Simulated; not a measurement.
# Simulated STM of Fe monolayer on V(100), started antiferromagnetic, part 4 of 4

What would an STM show on Fe monolayer on V(100), started antiferromagnetic at several biases?

Plane-wave DFT, PBE, built-in PAW (the session's first sound run).

So far, work function, upper face (eV): step 2 (relaxing the slab) 4.13; step 3 (band densities for the images) 4.10.

In doubt: warnings of the run leave room for a lower electronic state, so energies may not be the lowest and differences between runs may mislead.

## Step 5: Varying the input: efield.amplitude = 0.3

Level of this step: plane-wave DFT, PBE, built-in PAW; Tersoff-Hamann images.

Another changed input: it repeats the earlier run that gave the images with efield.amplitude to 0.3; its output block differs too.

File input.yaml:

```yaml
crystal:
  lattice:
    - [4.2709249584, 0.0, 0.0]
    - [0.0, 4.2709249584, 0.0]
    - [0.0, 0.0, 24.4256470588]
  atoms:
    - { symbol: V, position: [0.0, 0.5, 0.3479948752] }
    - { symbol: V, position: [0.5, 0.0, 0.3479948752] }
    - { symbol: V, position: [0.0, 0.0, 0.4098151413] }
    - { symbol: V, position: [0.5, 0.5, 0.4098151413] }
    - { symbol: V, position: [0.0, 0.5, 0.4690059831] }
    - { symbol: V, position: [0.5, 0.0, 0.4690059831] }
    - { symbol: V, position: [0.0, 0.0, 0.529196768] }
    - { symbol: V, position: [0.5, 0.5, 0.5291949852] }
    - { symbol: V, position: [0.0, 0.5, 0.5930190112] }
    - { symbol: V, position: [0.5, 0.0, 0.5930190112] }
    - { symbol: Fe, position: [0.0, 0.0, 0.6388722532], spin: 3.0 }
    - { symbol: Fe, position: [0.5, 0.5, 0.638871407], spin: -3.0 }
magnetization:
  spin_polarized: true
kpoints:
  mp_grid: { grid: [14, 14, 1] }
hamiltonian:
  xc: pbe
scf:
  occupations: { method: fermi_dirac, width: 0.05 }
  convergence: { dr2_threshold: 1.0e-09 }
  n_extra_bands: 25
efield:
  axis: 3
  dipole_correction: true
  ramp_position: 0.97
  ramp_width: 0.06
  amplitude: 0.3
output:
  band_densities: [{ e_range: [-0.4, 0] }, { e_range: [0, 0.4] }]
  write_potential: true
  write_density: true
  volumetric_format: npy
```

The run is started by

```sh
$ dft run input.yaml --threads 4 --pin off --max-ram 6144MiB --backend cpu --events-out ev --progress --plain --runs-dir out
```

Numbers of over 12 decimals in the logs are rounded to 6 here.

The log of the run:

```text
[...]
Crystal: 12 atoms, lattice volume = 445.543 Å³
Basis set: ecut = 420 eV, 8665 PW (Γ)
Bands: 106, of which v1, the nominal top of the filled ones, is band 81 counted from 1 (80 counted from 0)
Symmetry: 8 space group operations
k-points: 36 of 196
[...]
Starting moments: Σ|m| = 6 μB on 2 of 12 sites
[...]
SCF iter   1: F=—  HF=-38094.586124 eV  |F-HF|=—  |Δ(HF+E_count)|=         —  Δρ=4.99e-2 (↑4.98e-2 ↓4.99e-2)  dr2=2.47e2  dr2_m=2.01e0  M=0.015 μB ∫|m|=4.547 μB  β_m=0.30  ethr=3.10e-3  p=0.306 e·Å  D=1.24e-1 V/Å  ΔV_dip=-3.04 eV  dr2_dipole=6.98e0  V_vac-E_F(+/−)=10.87/7.23 eV  ⟨swp⟩=8.6  Hψ=36014  notcnv=0  defer=34
[...]
SCF iter  47: F=-38079.440878 eV  HF=-38079.440878 eV  |F-HF|=1.53e-10  |Δ(HF+E_count)|=  4.73e-10  Δρ=5.25e-7 (↑5.25e-7 ↓4.32e-7)  dr2=5.36e-10  dr2_m=8.64e-10  M=-0.000 μB ∫|m|=3.194 μB  ethr=1.00e-12  p=0.311 e·Å  D=1.26e-1 V/Å  ΔV_dip=-3.09 eV  dr2_dipole=3.63e-11  V_vac-E_F(+/−)=5.84/2.25 eV  ⟨swp⟩=13.3  Hψ=30682  notcnv=0
SCF 1 converged in 47 iterations: F = -38079.440878 eV  dr2 = 5.36e-10
[...]
point 1 (+, 4.0e-4 eV away): F - F(close) = +9.218e-5 eV
  point 2 (+, 1.6e-3 eV away): F - F(close) = +3.703e-4 eV
  point 3 (-, 4.0e-4 eV away): F - F(close) = +9.112e-5 eV
  point 4 (-, 1.6e-3 eV away): F - F(close) = +3.650e-4 eV
[...]
Symmetry: 4 space group operations
k-points: 64 of 196
[...]
SCF iter  11: F=-38079.440878 eV  HF=-38079.440878 eV  |F-HF|=5.09e-11  |Δ(HF+E_count)|=  4.07e-10  Δρ=5.64e-7 (↑4.43e-7 ↓5.64e-7)  dr2=3.43e-10  dr2_m=9.81e-10  M=0.000 μB ∫|m|=3.194 μB  ethr=1.00e-12  p=0.311 e·Å  D=1.26e-1 V/Å  ΔV_dip=-3.09 eV  dr2_dipole=4.73e-12  V_vac-E_F(+/−)=5.84/2.25 eV  ⟨swp⟩=2.1  Hψ=24385  notcnv=0
SCF 2 converged in 11 iterations: F = -38079.440878 eV  dr2 = 3.43e-10
[...]
SCF iter   1: F=—  HF=-38079.440878 eV  |F-HF|=—  |Δ(HF+E_count)|=         —  Δρ=5.28e-7 (↑5.28e-7 ↓4.32e-7)  dr2=5.16e-10  dr2_m=8.74e-10  M=-0.000 μB ∫|m|=3.194 μB  ethr=1.00e-12  p=0.311 e·Å  D=1.26e-1 V/Å  ΔV_dip=-3.09 eV  dr2_dipole=3.64e-11  V_vac-E_F(+/−)=5.84/2.25 eV  ⟨swp⟩=3.9  Hψ=98161  notcnv=0
[...]
eigensolver tolerance schedule: the retry pair's looser diagonalisation over-reported the residual by 679.49 of it (diagonalisation noise at 0.33 of the residual, at the tolerance the schedule requests for it); recorded, not acted on — ethr = c·dr2/N_el stays at c = 1.0e-1
[...]
SCF iter   2: F=—  HF=-38079.440878 eV  |F-HF|=—  |Δ(HF+E_count)|=   2.90e-8  Δρ=4.07e-6 (↑3.83e-6 ↓4.07e-6)  dr2=2.69e-6  dr2_m=4.55e-10  M=0.000 μB ∫|m|=3.194 μB  β_m=0.30  ethr=1.00e-12  p=0.311 e·Å  D=1.26e-1 V/Å  ΔV_dip=-3.09 eV  dr2_dipole=9.76e-7  V_vac-E_F(+/−)=5.84/2.25 eV  ⟨swp⟩=5.7  Hψ=20495  notcnv=0  defer=1
[...]
SCF iter  12: F=-38079.440878 eV  HF=-38079.440878 eV  |F-HF|=2.91e-10  |Δ(HF+E_count)|=  6.48e-10  Δρ=4.88e-7 (↑3.48e-7 ↓4.88e-7)  dr2=4.22e-10  dr2_m=6.45e-10  M=0.000 μB ∫|m|=3.194 μB  ethr=1.00e-12  p=0.311 e·Å  D=1.26e-1 V/Å  ΔV_dip=-3.09 eV  dr2_dipole=5.11e-12  V_vac-E_F(+/−)=5.84/2.25 eV  ⟨swp⟩=3.1  Hψ=14988  notcnv=0
SCF 3 converged in 12 iterations: F = -38079.440878 eV  dr2 = 4.22e-10
WARN: the run takes no state from an SCF along what the orbitals of the run's state read of its open shells (or to have them read: on a GPU, or by another smearing), with the run's symmetry operations kept: the memory left no room for the minimisation of its SCF, so that no field was tried
[...]
SCF converged after 47 iterations
Magnetization: -0.0000 μB (81.0000 up, 81.0000 down)
Absolute magnetization: 3.2255 μB (∫|ρ↑−ρ↓|, with the PAW one-centre terms)
[...]
Per-site moments (μB) at R_I (Å): [(-0.000168744, 1.078851), (-0.000168744, 1.078851), (-0.016153, 1.063775), (0.016260, 1.063775), (2.705917959645112e-5, 1.063775), (2.705917959640863e-5, 1.063775), (0.235800, 1.069456), (-0.235770, 1.069446), (-5.148330177540995e-6, 0.994676), (-5.148330177479726e-6, 0.994676), (1.055245, 0.994680), (-1.055065, 0.994676)]
Free energy (F): -38079.440878 eV
[...]
Internal energy: -38079.284723 eV  (E = F + TS)
E sigma→0 (E₀):  -38079.362801 eV
Entropy (-TS):   -0.156154 eV (-13.013 meV/atom)
Fermi energy:    3.460819 eV
Dipole field:    D = 0.126434 V/Å  (p = 0.311310 e·Å, saw-weighted, corrected)
Work function:   not extracted (applied field tilts the vacuum); planar V_es + V_field profile in the machine report
[...]
--- Band table (eV; the first three rows and the last of 72) ---
  k-point 0 ↑: bands = [... 77 lower, 3.3252, 3.3899, 3.6739, 3.6739, 3.7194, 3.7194, 3.8049, 3.8058, ... 21 higher]
  k-point 1 ↑: bands = [... 77 lower, 3.2926, 3.3752, 3.5820, 3.6619, 3.6819, 3.7328, 3.7614, 3.8117, ... 21 higher]
  k-point 2 ↑: bands = [... 77 lower, 3.1876, 3.3033, 3.4752, 3.5201, 3.5846, 3.7162, 3.7293, 3.7961, ... 21 higher]
  k-point 35 ↓: bands = [... 77 lower, 3.5114, 3.5802, 3.5897, 3.6166, 3.6166, 3.7614, 3.7614, 4.0291, ... 21 higher]
--- Band densities, each state counted as filled ---
  window                                       electrons  max residual (eV)  cut levels
  e_range: [-0.4, 0]                 3.403061 + 3.403061             2.9e-6           0
  e_range: [0, 0.4]                  4.438776 + 4.438776             1.1e-5           0
```

The job ended after 15 min (4 threads of Intel Xeon 6975P-C (Granite Rapids), shared host; peak memory 3.9 GiB).

This step gave:

* energy at zero smearing: -38079.3628 eV
* dipole along the normal: 0.3113 e·Å
* decay constant at -0.4 V: 1.172 Å⁻¹
* decay constant at +0.4 V: 1.131 Å⁻¹

Tip height over the top atom over a1 and a2. Constant current at the density 1.103e-04 e/Å^3, sample bias -0.4 V.

Values in Å, 12 rows by 16 columns, each cell a mean:
```
3.030 3.027 3.021 3.011 2.997 2.982 2.967 2.956 2.954 2.961 2.973 2.989 3.004 3.016 3.024 3.029
3.022 3.020 3.017 3.010 3.001 2.990 2.980 2.972 2.970 2.975 2.985 2.995 3.005 3.014 3.018 3.021
3.005 3.006 3.007 3.007 3.005 3.002 2.998 2.995 2.994 2.996 2.999 3.003 3.006 3.007 3.006 3.005
2.985 2.988 2.994 3.000 3.006 3.010 3.012 3.012 3.012 3.012 3.011 3.009 3.004 2.997 2.991 2.986
2.962 2.968 2.979 2.992 3.005 3.015 3.021 3.025 3.026 3.024 3.019 3.010 2.999 2.986 2.974 2.965
2.951 2.958 2.971 2.988 3.003 3.016 3.025 3.030 3.031 3.028 3.022 3.011 2.997 2.980 2.964 2.953
2.954 2.961 2.973 2.989 3.004 3.016 3.024 3.029 3.030 3.027 3.021 3.011 2.997 2.982 2.967 2.956
2.970 2.975 2.985 2.995 3.005 3.014 3.018 3.021 3.022 3.020 3.017 3.010 3.001 2.990 2.980 2.972
2.994 2.996 2.999 3.003 3.006 3.007 3.006 3.005 3.005 3.006 3.007 3.007 3.005 3.002 2.998 2.995
3.012 3.012 3.011 3.009 3.004 2.997 2.991 2.986 2.985 2.988 2.994 3.000 3.006 3.010 3.012 3.012
3.026 3.024 3.019 3.010 2.999 2.986 2.974 2.965 2.962 2.968 2.979 2.992 3.005 3.015 3.021 3.025
3.031 3.028 3.022 3.011 2.997 2.980 2.964 2.953 2.951 2.958 2.971 2.988 3.003 3.016 3.025 3.030
```
Columns: a1 from 0 to 0.967; rows upwards: a2 from 0 to 0.967.

Tip height over the top atom over a1 and a2. Constant current at the density 1.103e-04 e/Å^3, sample bias -0.4 V, tip polarisation 0.4 along the up spin.

Ten even steps from '0' (2.95 Å) to '9' (3.09 Å), each cell a mean:
```
999987765432100000123456778999
999887665432100000123456678899
888877654432110001123445677888
777766554332111011123345566777
666665544322111111122344556666
555544443322111111122334444555
333333332222111111122223333333
222222222221111111112222222222
111111111111111011111111111111
000001111111100000111111110000
000000111111000000011111100000
000001111111100000111111110000
001111111111110001111111111110
222222222211111111111222222222
333333332222111111122223333333
444444433322111111122333444444
666555444322111111122344455566
777766554332111011123345566777
888777654432110001123445677788
999887665432100000123456678899
999987765432100000123456778999
999988765432100000123456788999
```
Columns: a1 from 0 to 0.967; rows upwards: a2 from 0 to 0.967.

Tip height over the top atom over a1 and a2. Constant current at the density 4.257e-04 e/Å^3, sample bias +0.4 V.

Values in Å, 12 rows by 16 columns, each cell a mean:
```
3.06 3.05 3.04 3.02 2.99 2.97 2.95 2.94 2.94 2.95 2.96 2.98 3.00 3.03 3.04 3.05
3.04 3.03 3.02 3.01 2.99 2.98 2.97 2.96 2.96 2.96 2.97 2.98 3.00 3.02 3.03 3.04
3.01 3.01 3.00 3.00 2.99 2.99 2.99 2.99 2.99 2.99 2.99 2.99 3.00 3.00 3.00 3.01
2.98 2.98 2.98 2.99 3.00 3.01 3.01 3.02 3.02 3.02 3.01 3.00 2.99 2.99 2.98 2.98
2.95 2.96 2.97 2.98 3.00 3.02 3.04 3.04 3.05 3.04 3.03 3.01 2.99 2.98 2.96 2.95
2.94 2.94 2.96 2.98 3.00 3.03 3.05 3.06 3.06 3.05 3.04 3.02 2.99 2.97 2.95 2.94
2.94 2.95 2.96 2.98 3.00 3.03 3.04 3.05 3.06 3.05 3.03 3.02 2.99 2.97 2.95 2.94
2.96 2.96 2.97 2.98 3.00 3.02 3.03 3.04 3.04 3.03 3.02 3.01 2.99 2.98 2.97 2.96
2.99 2.99 2.99 2.99 3.00 3.00 3.00 3.01 3.01 3.01 3.00 3.00 2.99 2.99 2.99 2.99
3.02 3.02 3.01 3.00 2.99 2.99 2.98 2.98 2.98 2.98 2.98 2.99 3.00 3.01 3.01 3.02
3.05 3.04 3.03 3.01 2.99 2.98 2.96 2.95 2.95 2.96 2.97 2.98 3.00 3.02 3.04 3.04
3.06 3.05 3.04 3.02 2.99 2.97 2.95 2.94 2.94 2.94 2.96 2.98 3.00 3.03 3.05 3.06
```
Columns: a1 from 0 to 0.967; rows upwards: a2 from 0 to 0.967.

Tip height over the top atom over a1 and a2. Constant current at the density 4.257e-04 e/Å^3, sample bias +0.4 V, tip polarisation 0.4 along the up spin.

Values in Å, 12 rows by 16 columns, each cell a mean:
```
3.12 3.11 3.09 3.06 3.03 2.99 2.96 2.94 2.94 2.95 2.97 3.01 3.04 3.07 3.10 3.11
3.09 3.08 3.07 3.04 3.01 2.99 2.96 2.95 2.94 2.95 2.97 3.00 3.03 3.05 3.08 3.09
3.05 3.04 3.03 3.01 3.00 2.98 2.96 2.96 2.95 2.96 2.97 2.99 3.00 3.02 3.04 3.05
3.00 3.00 2.99 2.99 2.98 2.97 2.97 2.97 2.97 2.97 2.97 2.98 2.98 2.99 3.00 3.00
2.96 2.96 2.96 2.96 2.97 2.97 2.98 2.98 2.98 2.98 2.97 2.97 2.96 2.96 2.96 2.96
2.94 2.94 2.94 2.95 2.96 2.97 2.98 2.98 2.99 2.98 2.98 2.97 2.96 2.95 2.94 2.94
2.94 2.95 2.95 2.96 2.96 2.97 2.98 2.98 2.98 2.98 2.97 2.97 2.96 2.95 2.95 2.95
2.98 2.97 2.97 2.97 2.97 2.97 2.97 2.97 2.98 2.97 2.97 2.97 2.97 2.97 2.97 2.97
3.02 3.02 3.01 3.00 2.99 2.98 2.97 2.96 2.96 2.96 2.97 2.98 2.99 3.00 3.01 3.02
3.07 3.06 3.05 3.03 3.00 2.98 2.96 2.95 2.95 2.96 2.97 2.99 3.01 3.04 3.05 3.06
3.10 3.10 3.08 3.05 3.02 2.99 2.96 2.94 2.94 2.95 2.97 3.00 3.03 3.06 3.09 3.10
3.12 3.11 3.09 3.06 3.03 2.99 2.96 2.94 2.94 2.95 2.97 3.01 3.04 3.08 3.10 3.12
```
Columns: a1 from 0 to 0.967; rows upwards: a2 from 0 to 0.967.

| quantity | this run | earlier run | difference |
| --- | --- | --- | --- |
| dipole along the normal (e·Å) | 0.3113 | -0.02336 | 0.33 |
| total moment (μB) | -1.11e-5 | -0.001393 | 0.0014 |
| decay constant at -0.4 V (Å⁻¹) | 1.172 | 1.060 | 0.11 |
| corrugation at -0.4 V, setpoint from 3 Å (Å) | 0.08356 | 0.09716 | -0.014 |
| corrugation at -0.4 V, setpoint from 3 Å, polarised tip (Å) | 0.1419 | 0.1608 | -0.019 |
| decay constant at +0.4 V (Å⁻¹) | 1.131 | 1.019 | 0.11 |
| corrugation at +0.4 V, setpoint from 3 Å (Å) | 0.1257 | 0.1305 | -0.0047 |

The applied field differs between the two, so the dipoles differ in any case.

Besides the dipole, what moves beyond 0.01 in its unit (for the dipole 0.5 % and 5e-5 e·Å, for corrugations under 0.1 Å a tenth of their size): decay constant at +0.4 V (+0.112 Å⁻¹), decay constant at -0.4 V (+0.111 Å⁻¹), corrugation at -0.4 V, setpoint from 3 Å, polarised tip (-0.0189 Å) and corrugation at -0.4 V, setpoint from 3 Å (-0.0136 Å).

## Step 6: Results

| Property | Result |
| --- | --- |
| work function | 4.10 eV |
| filled states, sample bias -0.05 V, setpoint the mean density at 3 Å | corrugation 0.12 Å, highest over Fe |
| filled states, sample bias -0.05 V, setpoint the mean density at 5 Å | corrugation 0.016 Å, highest over Fe |
| filled states, sample bias -0.4 V, setpoint the mean density at 3 Å | corrugation 0.097 Å, highest over Fe |
| filled states, sample bias -0.4 V, setpoint the mean density at 5 Å | corrugation 0.0098 Å, too flat to name a site |
| filled states, sample bias -1.2 V, setpoint the mean density at 3 Å | corrugation 0.045 Å, highest over Fe |
| filled states, sample bias -1.2 V, setpoint the mean density at 5 Å | corrugation 0.0014 Å, too flat to name a site |
| empty states, sample bias +0.05 V, setpoint the mean density at 3 Å | corrugation 0.25 Å, highest over V |
| empty states, sample bias +0.05 V, setpoint the mean density at 5 Å | corrugation 0.094 Å, highest over V |
| empty states, sample bias +0.4 V, setpoint the mean density at 3 Å | corrugation 0.13 Å, highest over Fe |
| empty states, sample bias +0.4 V, setpoint the mean density at 5 Å | corrugation 0.016 Å, highest over Fe |
| empty states, sample bias +1.2 V, setpoint the mean density at 3 Å | corrugation 0.17 Å, highest over Fe |
| empty states, sample bias +1.2 V, setpoint the mean density at 5 Å | corrugation 0.028 Å, highest over Fe |

**Reading.** The bright spots lie over Fe in the filled states and over V or, by bias and height, over Fe in the empty states, with corrugations from 0.0014 to 0.25 Å. Between 3 and 5 Å the density falls as exp(−2κz) with κ from 1.02 to 1.19 Å⁻¹, so the current drops by a factor of 7.7 to 11 per ångström. A spin-polarised tip changes the corrugation; over all biases run the largest change is from 0.25 to 0.34 Å. Atoms of opposite moment, alike to a plain tip, then look different. Windows of 0.1 eV or less hold few states of the mesh, so their images are sensitive to sampling. The Tersoff-Hamann model takes an s-wave tip and leaves out forces between tip and sample. The in-plane cell was held at the value typed in, not relaxed. The program found another magnetic order that lies lower in at least one run, so the order shown is not the ground state. The program flags that a lower electronic or magnetic state may exist in some of these runs, so differences between them are in doubt.

[Logs are printed without paths, hosts, clocks, repeated set-up lines and the standing remarks that a program may print on its own settings, such as how far it seeks lower states.]

[Hosts, paths, dates, database ids (printed as entryN), source tags and the programs' standing remarks are cut or masked in the printed files.]
